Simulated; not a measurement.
# How well the gap of MoS2/WS2 (van der Waals superlattice) (P3m1) can be computed, part 2 of 2

The study climbs from cheap functionals to G0W0 on MoS2/WS2 (van der Waals superlattice) (P3m1) and then asks what each convergence step is worth.

Density functionals, hybrids, G0W0, plane waves, PAW. Known limits of the many-body steps: not at the basis limit; no spin-orbit coupling; coarse k mesh.

So far. Step 4 (HSE06): The gap stands +0.55 eV against PBEsol. Step 5 (G0W0, 9×9×2 mesh, 103 empty bands, screening to 60 eV …): The gap on the mesh goes from 0.70 eV to 1.01 eV, a correction of +0.32 eV. Between the two edge states, bare exchange in place of the xc potential would open the gap by 4.61 eV, and correlation takes back 4.29 eV. The start differs from the 0.59 eV found before because this mesh misses an edge.

The structure was built from a prototype and need not be the compound's stable phase.

In doubt: masses and optical values from hybrid runs of this build are listed as unsure (step 7), which bears on the screening that GW takes from such a start.

## Step 6: G0W0, 9×9×2 mesh, 410 empty bands, screening to 150 eV, PAW set soft_1 files

Level of this step: G0W0 on PBEsol, plane waves, PAW; PAW set soft_1.

Bands and screening cutoff are moved together, since each hides the error of the other.

input.yaml

```yaml
crystal:
  lattice:
    - [3.1121120014, 0.0, 0.0]
    - [-1.5560560007, 2.6951680527, 0.0]
    - [0.0, 0.0, 11.7440162626]
  atoms:
    - { symbol: Mo, position: [0.3333333333, 0.6666666667, 0.2499747247] }
    - { symbol: S, position: [0.6666666667, 0.3333333333, 0.3829651741] }
    - { symbol: S, position: [0.6666666667, 0.3333333333, 0.1169856793] }
    - { symbol: W, position: [0.6666666667, 0.3333333333, 0.750025261] }
    - { symbol: S, position: [0.3333333333, 0.6666666667, 0.8840237041] }
    - { symbol: S, position: [0.3333333333, 0.6666666667, 0.6160254567] }
kpoints:
  mp_grid: { grid: [9, 9, 2] }
hamiltonian:
  xc: pbesol
  pseudopotentials: { kind: paw, paw: { folder: soft_1 }, xc_functional: pbe }
scf:
  occupations: { method: fixed }
gw:
  n_empty_bands: 410
  ecut_chi: 150.0
  qp_bands: [v2, c2]
  qp_kpoints: band_edges
  screening: { model: contour_deformation }
```

Launch:

```console
dft run input.yaml --threads 3 --pin off --max-ram 92160MiB --backend cuda --events-out ev --progress --plain --runs-dir out --devices 1 --max-vram 13GiB
```

Numbers of over 12 decimals in the logs are rounded to 6 here.

The program printed:

```text
GPUs: using 1 of 1 available (devices: 1).
[...]
GPU FFT provider: cuFFT
GPU libraries: cuBLAS 13.8.2, cuFFT 12.4.0, cuSOLVER 12.3.4
Crystal: 6 atoms, lattice volume = 98.505 Å³
Basis set: ecut = 420 eV, 1899 PW (Γ)
Bands: 32, of which v1, the nominal top of the filled ones, is band 26 counted from 1 (25 counted from 0)
Symmetry: 6 space group operations
[...]
k-points: 24 of 162 (time reversal used)
[...]
GPU buffer pool allocated for 46080 grid points (all kernels)
[...]
SCF iter   1: F=—  HF=-18701.509767 eV  |F-HF|=—  |Δ(HF+E_count)|=         —  Δρ=5.28e-2  dr2=4.14e0  ethr=3.10e-3  ⟨swp⟩=5.1  Hψ=3470  notcnv=0  defer=31
[...]
SCF iter   9: F=-18700.197644 eV  HF=-18700.197644 eV  |F-HF|=9.48e-9  |Δ(HF+E_count)|=   1.01e-6  Δρ=6.35e-6  dr2=4.26e-8  ethr=1.92e-10  ⟨swp⟩=7.8  Hψ=4127  notcnv=0
SCF 1 converged in 9 iterations: F = -18700.197644 eV  dr2 = 4.26e-8
[...]
G₀W₀ screening: q 1/24
[... further progress lines ...]
[...]
SCF converged after 9 iterations
Free energy (F): -18700.197644 eV
[...]
Internal energy: -18700.197644 eV  (E = F + TS)
E sigma→0 (E₀):  -18700.197644 eV
Fermi energy:    12.735333 eV
[...]
--- Band table (eV; the first three rows and the last of 24) ---
  k-point 0: bands = [... 22 lower, 10.4823, 11.1327, 11.6211, 12.7353, 14.7282, 14.7282, 14.8838, 14.8838, ... 2 higher]
  k-point 1: bands = [... 22 lower, 10.4629, 10.4629, 12.3803, 12.5114, 14.7111, 14.7111, 14.9239, 14.9239, ... 2 higher]
  k-point 2: bands = [... 22 lower, 10.4620, 11.1785, 11.6664, 12.2329, 14.5746, 14.5767, 14.6480, 14.9132, ... 2 higher]
  k-point 23: bands = [... 22 lower, 9.4683, 9.4726, 11.7501, 11.9189, 13.7116, 14.0679, 14.6818, 15.0380, ... 2 higher]
[...]
0    25     11.6211   -18.7485     1.7259   -16.5645  0.7603    11.1601    11.1630  root
     0    26     12.7353   -19.5985     0.3029   -19.1794  0.7558    12.6191    12.6192  root
     0    27     14.7282   -13.7238    -4.4119   -18.4763  0.7484    15.0707    15.0688  root
     0    28     14.7282   -13.7238    -4.4119   -18.4763  0.7484    15.0707    15.0688  root
     1    25     12.3803   -19.4962     0.6668   -18.6990  0.7515    12.2498    12.2500  root
     1    26     12.5114   -19.2577     0.6094   -18.4316  0.7619    12.2943    12.2947  root
     1    27     14.7111   -13.7394    -4.3796   -18.4557  0.7491    15.0497    15.0478  root
     1    28     14.7111   -13.7394    -4.3796   -18.4557  0.7491    15.0497    15.0478  root
     2    25     11.6664   -18.8062     1.7122   -16.6392  0.7600    11.2089    11.2116  root
     2    26     12.2329   -19.3300     0.5579   -18.6392  0.7557    12.0998    12.1000  root
     2    27     14.5746   -13.8421    -4.4835   -18.7111  0.7536    14.9626    14.9602  root
     2    28     14.5767   -13.9188    -4.2898   -18.4669  0.7425    14.8362    14.8350  root
     3    25     12.0624   -19.4340     0.8303   -18.4643  0.7505    11.9227    11.9229  root
     3    26     12.1624   -19.2028     0.7795   -18.2000  0.7606    11.9386    11.9390  root
     3    27     14.5648   -13.8922    -4.4729   -18.7432  0.7532    14.9452    14.9429  root
     3    28     14.6404   -13.9424    -4.3218   -18.5319  0.7390    14.9096    14.9082  root
     4    25     11.0963   -18.8792     1.8755   -16.5672  0.7534    10.6568    10.6597  root
     4    26     11.1918   -19.1789     1.0960   -17.9452  0.7496    11.0538    11.0541  root
     4    27     13.8343   -13.6738    -4.0819   -18.0434  0.7575    14.1231    14.1221  root
     4    28     14.2650   -14.3329    -4.1696   -18.8121  0.7456    14.5761    14.5746  root
     6    25     10.6329   -19.6973     1.8113   -17.5912  0.7495    10.3366    10.3381  root
     6    26     10.8712   -19.1136     1.3020   -17.6912  0.7462    10.7506    10.7509  root
     6    27     14.0144   -14.2091    -4.3411   -18.9145  0.7511    14.3808    14.3787  root
     6    28     14.1420   -15.3853    -4.4349   -20.2518  0.7398    14.5770    14.5737  root
[...]
22    25     11.6810   -18.8138     0.4626   -18.3381  0.7529    11.6679    11.6679  root
    22    26     12.0513   -19.1621     0.3556   -18.7201  0.7609    11.9648    11.9648  root
    22    27     13.7078   -16.1990    -4.0398   -20.6951  0.7434    14.1669    14.1641  root
    22    28     14.0677   -15.8571    -3.9606   -20.1381  0.7643    14.3894    14.3882  root
    23    25     11.7501   -19.0722     0.3795   -18.7308  0.7490    11.7883    11.7883  root
    23    26     11.9189   -18.6237     0.4170   -18.0702  0.7657    11.7822    11.7825  root
    23    27     13.7116   -16.1855    -4.0391   -20.6793  0.7436    14.1690    14.1662  root
    23    28     14.0679   -15.8661    -3.9609   -20.1476  0.7641    14.3898    14.3885  root
```

Wall time 1.7 min (1 × NVIDIA H100 80GB HBM3 (shared by 6 runs) with 3 threads of AMD EPYC 7R13 (Zen 3), shared host); peak memory 2.3 GiB; 3.1 min of CPU time.

This step gave:

```
bands summed                                 : 436
RPA ε∞ on this mesh (eigenvalues)            : 8.195, 14.83, 14.83
plane waves in the screening matrix          : 401
q-points in the mesh                         : 162
G0W0 gap on the mesh                         : 1.113 eV
k of the valence top                         : 0, 0, 0
k of the conduction bottom                   : 0.1111, 0.2222, 0
starting gap on the mesh                     : 0.6969 eV
Z at the valence top                         : 0.7558
Z at the conduction bottom                   : 0.7626
least direct G0W0 gap on the computed points : 2.199 eV
```

Against the run with 9×9×2 mesh, 103 empty bands, screening to 60 eV, PAW set soft_1 files, the gap moves by +0.10 eV.

Limits: finite bands, cutoff and mesh; no spin-orbit coupling; coarse k mesh. v1 is the top filled band, c1 the lowest empty one. Levels before and after the correction, in eV, zero at the valence-band top of each column:

```
           conduction bottom  valence top
Kohn-Sham               0.70         0.00
     G0W0               1.11         0.00
```

```
                        level  occupation  energy (eV)
Kohn-Sham                Γ v2           2       -1.114
Kohn-Sham                Γ v1           2        0.000
Kohn-Sham             Γ c1-c2           0        1.993
Kohn-Sham  (0.111 0.222 0) v2           2       -1.831
Kohn-Sham  (0.111 0.222 0) v1           2       -1.714
Kohn-Sham  (0.111 0.222 0) c1           0        0.697
Kohn-Sham  (0.111 0.222 0) c2           0        1.587
     G0W0                Γ v2           2       -1.456
     G0W0                Γ v1           2        0.000
     G0W0             Γ c1-c2           0        2.450
     G0W0  (0.111 0.222 0) v2           2       -1.799
     G0W0  (0.111 0.222 0) v1           2       -1.756
     G0W0  (0.111 0.222 0) c1           0        1.113
     G0W0  (0.111 0.222 0) c2           0        2.110
```

The parts of the quasiparticle energy at the two band edges (eV; QP = start + Σx + Σc − Vxc):

```
      run               edge  start      Σx     Σc     Vxc     Z     QP
129 bands        valence top  12.74  -19.60   0.87  -19.18  0.77  13.19
129 bands  conduction bottom  13.43  -13.57  -3.42  -17.75  0.77  14.20
436 bands        valence top  12.74  -19.60   0.30  -19.18  0.76  12.62
436 bands  conduction bottom  13.43  -13.57  -3.89  -17.75  0.76  13.73
```

## Step 7: G0W0@HSE06, 9×9×2 mesh, 190 empty bands, screening to 90 eV, PAW set soft_1 files

The same correction from a different start measures what one shot leaves open. Bands and cutoff are not those of the step before, so part of the change comes from them.

This step: G0W0 on HSE06, plane waves, PAW; PAW set soft_1.

Changes to input.yaml since step 6:

```diff
@@ -15,4 +15,4 @@
 hamiltonian:
-  xc: pbesol
-  pseudopotentials: { kind: paw, paw: { folder: soft_1 }, xc_functional: pbe }
+  xc: hse06
+  pseudopotentials: { kind: paw, paw: { folder: soft_1 } }
 scf:
@@ -20,4 +20,4 @@
 gw:
-  n_empty_bands: 410
-  ecut_chi: 150.0
+  n_empty_bands: 190
+  ecut_chi: 90
   qp_bands: [v2, c2]
```

The program printed:

```text
GPUs: using 1 of 1 available (devices: 1).
[...]
GPU FFT provider: cuFFT
GPU libraries: cuBLAS 13.8.2, cuFFT 12.4.0, cuSOLVER 12.3.4
Crystal: 6 atoms, lattice volume = 98.505 Å³
Basis set: ecut = 420 eV, 1899 PW (Γ)
Bands: 32, of which v1, the nominal top of the filled ones, is band 26 counted from 1 (25 counted from 0)
Symmetry: 6 space group operations
[...]
k-points: 24 of 162 (time reversal used)
[...]
1    27     15.1592   -13.5996    -4.0377   -17.9478  0.7769    15.4709    15.4697  root
     1    28     15.1592   -13.5996    -4.0377   -17.9478  0.7769    15.4709    15.4697  root
[...]
23    25     11.4826   -19.0082     0.5932   -18.7731  0.7771    11.8398    11.8407  root
    23    26     11.6888   -18.5969     0.6602   -18.1492  0.7915    11.9010    11.9014  root
    23    27     13.9275   -16.0951    -3.6009   -20.1424  0.7730    14.3758    14.3739  root
    23    28     14.3570   -15.7530    -3.5492   -19.6276  0.7904    14.6833    14.6824  root
[key lines of the parts left out:]
Free energy (F): -18960.084481 eV
Fermi energy:    12.508018 eV
```

Wall time 86 s (1 × NVIDIA H100 80GB HBM3 (shared by 6 runs) with 3 threads); peak memory 2.1 GiB.

This step gave:

* bands summed: 216
* RPA ε∞ on this mesh (eigenvalues): 6.380, 11.87, 11.87
* plane waves in the screening matrix: 205
* G0W0 gap on the mesh: 1.251 eV
* k of the valence top: 0, 0, 0
* k of the conduction bottom: 0.1111, 0.2222, 0
* starting gap on the mesh: 1.251 eV
* least direct G0W0 gap on the computed points: 2.298 eV

Against the run with 9×9×2 mesh, 410 empty bands, screening to 150 eV, PAW set soft_1 files on PBEsol, the gap moves by +0.14 eV, while the start moved by +0.55 eV.

## Step 8: The ladder

Times are wall times on 1 × NVIDIA H100 80GB HBM3 (shared by 6 runs) with 3 threads of AMD EPYC 7R13 (Zen 3), shared host, good to a factor of about two. G0W0 rows are gaps on the mesh, lowered by the amount that the mesh misses the start's edges, a rough step that assumes the same correction there.

```
                        level  gap (eV)  least direct gap (eV)     time
                       PBEsol      0.59                   1.66    8.4 s
                   PBEsol+SOC      0.54                   1.48    9.5 s
                        HSE06      1.14                   2.12     18 s
G0W0@PBEsol (103 empty bands)      0.90                      -     36 s
G0W0@PBEsol (410 empty bands)      1.00                      -  1.7 min
 G0W0@HSE06 (190 empty bands)      1.14                      -     86 s
```

## Step 9: Adding up the best estimate

```
                                                                   term      eV  running total (eV)
                                             G0W0 on the mesh, top rung   1.113               1.113
to the limit, by a line in one over the bands through the two top rungs  +0.042               1.155
                                                band edges off the mesh  −0.108               1.047
                                         spin-orbit change, from PBEsol  −0.045               1.002
```

## Step 10: Summary of results

| Item | Value |
| --- | --- |
| PBEsol gap | 0.59 eV, indirect |
| HSE06 | 1.14 eV |
| G0W0, top rung on the mesh | 1.11 eV |
| best estimate, G0W0@PBEsol with spin-orbit change | 1.00 eV |
| GW settings of the top rung | 9×9×2 mesh, 410 empty bands, screening to 150 eV, PAW set soft_1 files |
| known limits | one-shot GW, static lattice; one k mesh, untested; coarse k mesh |

What this shows: The best estimate for G0W0@PBEsol is 1.00 eV, indirect by PBEsol+SOC, against 0.54 eV at the start (both with spin-orbit coupling). The limit rests on the two highest rungs, unchecked by another pair. The term for edges off the mesh assumes that the correction there equals that on the mesh, which is rough. Among the functionals HSE06 comes nearest: +0.09 eV from the estimate without its spin-orbit term (1.05 eV). All runs took 4.4 min, 86 % of it in G0W0. The 9×9×2 mesh is coarse for this cell (its supercell is 23 Å along the shortest edge). The RPA ε∞ on it, from the PBEsol start, is 8.20 and 14.83; such meshes misread the long-range screening, most where the gap is narrow.

[Paths, hosts, dates, memory and timing lines, banners, echoed tables and standing remarks are left out of the program output.]

[Logs are printed without paths, hosts, clocks, repeated set-up lines and the standing remarks that a program may print on its own settings, such as how far it seeks lower states.]

[Runs of the session that timed out or met a known fault of the program may be left out.]

[Cells called generated may have been cut or substituted from an entry of the Crystallography Open Database or the Materials Project.]

[Hosts, paths, dates, database ids (printed as entryN), source tags and the programs' standing remarks are cut or masked in the printed files.]
